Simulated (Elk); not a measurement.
# Spin spirals in NiI2 by the generalised Bloch theorem

Spirals of any wavevector fit in the chemical cell when spin–orbit coupling is left out. What does E(q) of NiI2 say of its order and magnons?

Calculated with Elk 11.2.3 (patched build); LDA (Perdew-Wang) with U = 6.90 eV, J = 0.90 eV on Ni d; all-electron APW+lo, Dirac cores, scalar-relativistic bands.

The database entry behind the starting cell differs from later determinations by our own check (an axis about 0.9 % short against later determinations), so it need not match the best structure at ambient conditions.

**1. The starting structure**

The structure is trigonal, space group R-3m (No. 166). The conventional cell has a = 3.892 Å, b = 3.892 Å, c = 19.634 Å, α = 90.00°, β = 90.00°, γ = 120.00°. Nearest to Ni lie 6 I at 2.78 Å. Nearest to I lie 3 Ni at 2.78 Å. Farther neighbours and most contacts between anions are not listed.

Coordinates:

```cif
data_structure
_symmetry_space_group_name_H-M 'R-3m:H'
_symmetry_Int_Tables_number 166
_cell_length_a 3.8920
_cell_length_b 3.8920
_cell_length_c 19.6340
_cell_angle_alpha 90.000
_cell_angle_beta 90.000
_cell_angle_gamma 120.000
_cell_volume 257.56
loop_
_atom_site_label
_atom_site_type_symbol
_atom_site_symmetry_multiplicity
_atom_site_Wyckoff_symbol
_atom_site_fract_x
_atom_site_fract_y
_atom_site_fract_z
_atom_site_occupancy
Ni1 Ni 3 a 0.00000 0.00000 0.00000 1
I1 I 6 c 0.00000 0.00000 0.25000 1
```

**2. Run at q = 0**

The energies of all spirals count from this run, made with the same spinor basis and mesh so that errors cancel. A Hubbard term is added for the open shell, at a value in common use.

The moments start as ferro +, on a cone 30° from z.

The last three numbers of an atom's line are a seed field in its sphere. It points against the wanted moment and shrinks by the factor reducebf each loop.

elk.in reads:

```
tasks
  0
  33
  73

xctype
  3

reducebf
  0.6

epsengy
  1e-06

maxscl
  100

rgkmax
  7.0

nempty
  12

swidth
  0.003

lmaxi
  3

spinsprl
  .true.

spinpol
  .true.

vqlss
  0.000000 0.000000 0.000000

sppath
  './'

avec
  3.67740703852 2.12315194353 12.36762757703
  -3.67740703852 2.12315194353 12.36762757703
  0.00000000000 -4.24630388725 12.36762757703

atoms
  2
  'Ni.in'
  1
  0.0000000000 0.0000000000 0.0000000000   -0.075000 0.000000 -0.129904
  'I.in'
  2
  0.2500000000 0.2500000000 0.2500000000   0.000000 0.000000 0.000000
  0.7500000000 0.7500000000 0.7500000000   0.000000 0.000000 0.000000

ngridk
  8 8 8

dft+u
  1 1
  1 2 0.253570 0.033074

plot3d
  0 0 0
  1 0 0
  0 1 0
  0 0 1
  35 35 35
```

Command:

```console
$ OMP_NUM_THREADS=8 elk
```

Numbers of over 12 decimals in the logs are rounded to 6 here.

Output:

```text
Warning(gndstate): core states of species 1 leak from the muffin-tin :   0.2784567866E-03
Warning(gndstate): core states of species 2 leak from the muffin-tin :   0.1978634371E-03
Warning(gndstate): forces or DFT+U at lmaxo under 8 : 6
  [figures from our tests cut]: type lmaxo 8 and lmaxapw 10

--- INFO.OUT ---
┌─────────────────────────┐
│ Elk code version 11.2.3 │
└─────────────────────────┘

All units are atomic (Hartree, Bohr, etc.)

┌─────────────────────────────────────────────────┐
│ Ground-state run starting from atomic densities │
└─────────────────────────────────────────────────┘

Lattice vectors :
   3.677407039       2.123151944       12.36762758
  -3.677407039       2.123151944       12.36762758
   0.000000000      -4.246303887       12.36762758

Reciprocal lattice vectors :
  0.8542956003      0.4932277948      0.1693449362
 -0.8542956003      0.4932277948      0.1693449362
 -0.8876641796E-18 -0.9864555896      0.1693449361

Unit cell volume      :    579.3759024
Brillouin zone volume :   0.4281334664

Muffin-tin inner radius fraction :   0.1000000000E-01

Nuclei treated as point charges

Species : 1 (Ni)
 parameters loaded from : Ni.in
 name : nickel
 nuclear charge    :   -28.00000000
 electronic charge :    28.00000000
 atomic mass :    106991.5231
 muffin-tin radius :    2.400000000
 number of radial points in muffin-tin :    497
 inner part over the whole radius :   0.9944305101E-02
 number on inner part of muffin-tin    :    351
 approximate nuclear radius :   0.7325707712E-04
 number of mesh points to nuclear radius :    168
 atomic positions (lattice), magnetic fields (Cartesian) :
  1 :   0.00000000  0.00000000  0.00000000   -0.07500000  0.00000000 -0.12990400

Species : 2 (I)
 parameters loaded from : I.in
 name : iodine
 nuclear charge    :   -53.00000000
 electronic charge :    53.00000000
 atomic mass :    231332.6972
 muffin-tin radius :    2.600000000
 number of radial points in muffin-tin :    597
 inner part over the whole radius :   0.9964907323E-02
 number on inner part of muffin-tin    :    426
 approximate nuclear radius :   0.9002358621E-04
 number of mesh points to nuclear radius :    216
 atomic positions (lattice), magnetic fields (Cartesian) :
  1 :   0.25000000  0.25000000  0.25000000    0.00000000  0.00000000  0.00000000
  2 :  -0.25000000 -0.25000000 -0.25000000    0.00000000  0.00000000  0.00000000

Total number of atoms per unit cell :    3
Total muffin-tin volume :    205.1501891
 ratio of muffin-tin to unit cell volume :   0.3540882322

Spin treatment :
 spin-polarised
 global magnetic field (Cartesian) :    0.000000000       0.000000000       0.000000000
 non-collinear magnetisation
 spin-spiral state assumed
  q-vector (lattice)   :    0.000000000       0.000000000       0.000000000
  q-vector (Cartesian) :    0.000000000       0.000000000       0.000000000
  q-vector length      :    0.000000000

Number of Bravais lattice symmetries :   12
Number of crystal symmetries         :   12
Crystal has inversion symmetry
Real symmetric eigensolver will be used

k-point grid :      8     8     8
k-point offset :    0.000000000       0.000000000       0.000000000
k-point set is reduced with full crystal symmetry group
Total number of k-points :       65

Muffin-tin radius times maximum |G+k| :    7.000000000
 using average radius
Maximum |G+k| for APW functions       :    2.763157895
Maximum (1/2)|G+k|²                   :    3.817520776
Maximum |G| for potential and density :    12.00000000
Constant for pseudocharge density :    8
 order of it for each species :   15  15
 order of it for pair densities of each species (exact exchange by exxq0 0: 15) :    8  10
Radial integration step length :    1

G-vector grid sizes :     50    50    50
Number of G-vectors :    16775

Maximum angular momentum used for
 APW functions            :    8
 outer part of muffin-tin :    6
 inner part of muffin-tin :    3

Total nuclear charge    :   -134.0000000
Total core charge       :    84.00000000
Total valence charge    :    50.00000000
Total excess charge     :    0.000000000
Total electronic charge :    134.0000000

Effective Wigner radius, rₛ :    1.010622602

Number of empty states         :     36
Total number of valence states :    124
Total number of core states    :     84

Third-order local-orbitals added for an l without core states : T
Total number of local-orbitals :     52

Exchange-correlation functional :      3     0     0
 Perdew-Wang/Ceperley-Alder, Phys. Rev. B 45, 13244 (1992)
 gradient requirement :    0
 local density approximation (LDA)

DFT+U calculation
 fully localised limit (FLL)
 see Phys. Rev. B 52, R5467 (1995)
 species : 1 (Ni), l = 2, U =   0.25357000, J =   0.03307400

Smearing type :    3
 Fermi-Dirac
Smearing width :   0.3000000000E-02
Effective electronic temperature (K) :    947.3250744

Mixing type :    3
 Broyden mixing, J. Phys. A: Math. Gen. 17, L317 (1984)

Kohn-Sham potential initialised from atomic data

┌──────────────────────────────┐
│ Self-consistent loop started │
└──────────────────────────────┘

┌─────────────────┐
│ Loop number : 1 │
└─────────────────┘

Energies :
 Fermi                       :     0.12028292374344E-01
 sum of occupied eigenvalues :     -9560.0039940979
 electron kinetic            :      16620.562619018
 core electron kinetic       :      16074.982627196
 Coulomb                     :     -31952.548378684
 Coulomb potential           :     -25605.185102795
 nuclear-nuclear             :     -1496.3058210878
 electron-nuclear            :     -35334.795112620
 Hartree                     :      4878.5525550237
 Madelung                    :     -19149.955827287
 xc potential                :     -575.34342760007
 xc effective B-field        :    -0.10159819866371E-01
 external B-field            :      0.000000
 exchange                    :     -400.77111694307
 correlation                 :     -12.675839520672
 DFT+U                       :     0.921505
 electron entropic           :    -0.25674382256429E-02
 total energy                :     -15744.513778932
 (external B-field energy excluded from total)

Density of states at Fermi energy :    86.53888700
 (states/Hartree/unit cell)

Estimated indirect band gap :   0.2508728977E-03
 from k-point 17 to k-point 24
Estimated direct band gap   :   0.2101901006E-02
 at k-point 47

Charges :
 core                        :    84.00000000
 valence                     :    50.00000000
 interstitial                :    5.023018323
 muffin-tins (core leakage)
  species : 1 (Ni)
   atom 1                    :    27.87322201     (  0.2689047872E-03)
  species : 2 (I)
   atom 1                    :    50.55187983     (  0.2022981872E-03)
[...]
total moment                :   0.5096512752      0.6685218323E-11  0.8827440816

┌─────────────────┐
│ Loop number : 2 │
└─────────────────┘

Energies :
 Fermi                       :     0.43447852388522E-02
 sum of occupied eigenvalues :     -9560.6079852710
 electron kinetic            :      16622.901178490
 core electron kinetic       :      16075.118493104
 Coulomb                     :     -31954.751561205
 Coulomb potential           :     -25601.628030078
 nuclear-nuclear             :     -1496.3058210878
 electron-nuclear            :     -35342.806919457
 Hartree                     :      4884.3611793392
 Madelung                    :     -19153.937546166
 xc potential                :     -581.85737332613
 xc effective B-field        :    -0.44605161133563E-02
 external B-field            :      0.000000
 exchange                    :     -401.09946390162
 correlation                 :     -12.686541695109
 DFT+U                       :     0.983288
 electron entropic           :    -0.26893910537739E-02
 total energy                :     -15744.655789755
 (external B-field energy excluded from total)

Density of states at Fermi energy :    90.69324207
 (states/Hartree/unit cell)

Estimated indirect band gap :   0.5276935934E-03
 from k-point 19 to k-point 16
Estimated direct band gap   :   0.3542713656E-02
 at k-point 51

Charges :
 core                        :    84.00000000
 valence                     :    50.00000000
 interstitial                :    4.901971763
 muffin-tins (core leakage)
  species : 1 (Ni)
   atom 1                    :    28.18649857     (  0.2707077273E-03)
  species : 2 (I)
   atom 1                    :    50.45576483     (  0.2021097186E-03)
   atom 2                    :    50.45576483     (  0.2021097186E-03)
 total in muffin-tins        :    129.0980282
 total calculated charge     :    133.9983440
 total charge                :    134.0000000
 error                       :   0.1656006195E-02

Moments :
 interstitial                :   0.5107008929E-01 -0.1824213065E-08  0.8845648495E-01
 muffin-tins
  species : 1 (Ni)
   atom 1                    :   0.1714509587      0.8554788320E-08  0.2969624801
  species : 2 (I)
   atom 1                    :   0.7951988583E-01  0.1127236232E-08  0.1377330488
   atom 2                    :   0.7951988583E-01  0.1127236232E-08  0.1377330488
 total in muffin-tins        :   0.3304907304      0.1080926078E-07  0.5724285778
 total moment                :   0.3815608197      0.8985047719E-08  0.6608850627

RMS change in Kohn-Sham potential (target) :   0.3376751428     (  0.1000000000E-05)
Absolute change in total energy (target)   :   0.1420108227     (  0.1000000000E-05)

[... loops 3 to 30 left out ...]

┌──────────────────┐
│ Loop number : 31 │
└──────────────────┘

Energies :
 Fermi                       :     0.163986
 sum of occupied eigenvalues :     -9544.3063676483
 electron kinetic            :      16615.886321410
 core electron kinetic       :      16075.884914461
 Coulomb                     :     -31948.864793490
 Coulomb potential           :     -25612.881597947
 nuclear-nuclear             :     -1496.3058210878
 electron-nuclear            :     -35319.601831120
 Hartree                     :      4867.0428587183
 Madelung                    :     -19142.423994516
 xc potential                :     -547.24172928478
 xc effective B-field        :    -0.69361826168389E-01
 external B-field            :      0.000000
 exchange                    :     -400.10439536837
 correlation                 :     -12.649725159568
 DFT+U                       :     0.840441
 electron entropic           :    -0.30166652038381E-05
 total energy                :     -15744.892154497
 (external B-field energy excluded from total)

Density of states at Fermi energy :   0.3445866766E-01
 (states/Hartree/unit cell)

Estimated indirect band gap :   0.4370968191E-01
 from k-point 52 to k-point 17
Estimated direct band gap   :   0.5689817030E-01
 at k-point 34

Charges :
 core                        :    84.00000000
 valence                     :    50.00000000
 interstitial                :    5.241662654
 muffin-tins (core leakage)
  species : 1 (Ni)
   atom 1                    :    26.85738445     (  0.2784567134E-03)
  species : 2 (I)
   atom 1                    :    50.95047645     (  0.1978634446E-03)
   atom 2                    :    50.95047645     (  0.1978634446E-03)
 total in muffin-tins        :    128.7583373
 total calculated charge     :    133.9984880
 total charge                :    134.0000000
 error                       :   0.1512008345E-02

Moments :
 interstitial                :   0.6329140790E-01 -0.1900644321E-06  0.1096306862
 muffin-tins
  species : 1 (Ni)
   atom 1                    :   0.7863467608      0.2724894953E-04   1.361970812
  species : 2 (I)
   atom 1                    :   0.7515090533E-01  0.4452946205E-05  0.1301289444
   atom 2                    :   0.7515090533E-01  0.4452946205E-05  0.1301289444
 total in muffin-tins        :   0.9366485714      0.3615484194E-04   1.622228701
 total moment                :   0.9999399793      0.3596477751E-04   1.731859387

RMS change in Kohn-Sham potential (target) :   0.4236933383E-06 (  0.1000000000E-05)
Absolute change in total energy (target)   :   0.9992290870E-06 (  0.1000000000E-05)

Convergence targets achieved

┌──────────────────┐
│ Loop number : 32 │
└──────────────────┘

Energies :
 Fermi                       :     0.163986
 sum of occupied eigenvalues :     -9544.3063640079
 electron kinetic            :      16615.886311913
 core electron kinetic       :      16075.884914570
 Coulomb                     :     -31948.864781464
 Coulomb potential           :     -25612.881609814
 nuclear-nuclear             :     -1496.3058210878
 electron-nuclear            :     -35319.601795293
 Hartree                     :      4867.0428349168
 Madelung                    :     -19142.423976557
 xc potential                :     -547.24170422715
 xc effective B-field        :    -0.69361893939573E-01
 external B-field            :      0.000000
 exchange                    :     -400.10439397390
 correlation                 :     -12.649725112316
 DFT+U                       :     0.840441
 electron entropic           :    -0.30165902282124E-05
 total energy                :     -15744.892150632
 (external B-field energy excluded from total)

Density of states at Fermi energy :   0.3445771022E-01
 (states/Hartree/unit cell)

Estimated indirect band gap :   0.4370985518E-01
 from k-point 52 to k-point 17
Estimated direct band gap   :   0.5689832805E-01
 at k-point 34

Charges :
 core                        :    84.00000000
 valence                     :    50.00000000
 interstitial                :    5.241662993
 muffin-tins (core leakage)
  species : 1 (Ni)
   atom 1                    :    26.85738275     (  0.2784567866E-03)
  species : 2 (I)
   atom 1                    :    50.95047713     (  0.1978634371E-03)
   atom 2                    :    50.95047713     (  0.1978634371E-03)
 total in muffin-tins        :    128.7583370
 total calculated charge     :    133.9984880
 total charge                :    134.0000000
 error                       :   0.1512007892E-02

Moments :
 interstitial                :   0.6329130633E-01 -0.1017483027E-06  0.1096304012
 muffin-tins
  species : 1 (Ni)
   atom 1                    :   0.7863477382      0.2836708547E-04   1.361971179
  species : 2 (I)
   atom 1                    :   0.7515083590E-01  0.4560410493E-05  0.1301286917
   atom 2                    :   0.7515083590E-01  0.4560410493E-05  0.1301286917
 total in muffin-tins        :   0.9366494100      0.3748790645E-04   1.622228563
 total moment                :   0.9999407164      0.3738615815E-04   1.731858964

┌──────────────────────────────┐
│ Self-consistent loop stopped │
└──────────────────────────────┘

Warning : core states of species 1 leak from the muffin-tin :   0.2784567866E-03

Warning : core states of species 2 leak from the muffin-tin :   0.1978634371E-03

Warning : forces or DFT+U at lmaxo under 8 : 6

Wrote STATE.OUT
```

Elapsed: 4.4 min, on 8 threads of Arm Neoverse V1, shared host; peak memory 0.54 GiB; 30 min of CPU time.

Spin moment in the muffin-tin sphere by atom:

| atom | x (μB) | y (μB) | z (μB) | size |
| --- | --- | --- | --- | --- |
| Ni1 | 0.79 | 0.00 | 1.36 | 1.57 |
| I2 | 0.08 | 0.00 | 0.13 | 0.15 |
| I3 | 0.08 | 0.00 | 0.13 | 0.15 |

Read from the output:

```
density of states at the Fermi level : 0.001266 states/eV/cell
moment between the spheres           : 0.06329, 0, 0.1096 μB
magnetization                        : 0.9999, 0, 1.732 μB
final state                          : ferromagnetic
```

After 32 cycles the largest moment stands at 1.57 μB.

(Part 1 of 2 ends here.)

[Logs and program files are shortened in this print: banners, set-up blocks, solver, clock and traceback lines can be left out without a mark of their own.]

[Logs are printed without paths, hosts, clocks, repeated set-up lines and the standing remarks that a program may print on its own settings, such as how far it seeks lower states.]

[Hosts, paths, dates, database ids (printed as entryN), source tags and the programs' standing remarks are cut or masked in the printed files.]

[Where a cell is said to come from a database of computed structures, the database is the Materials Project.]
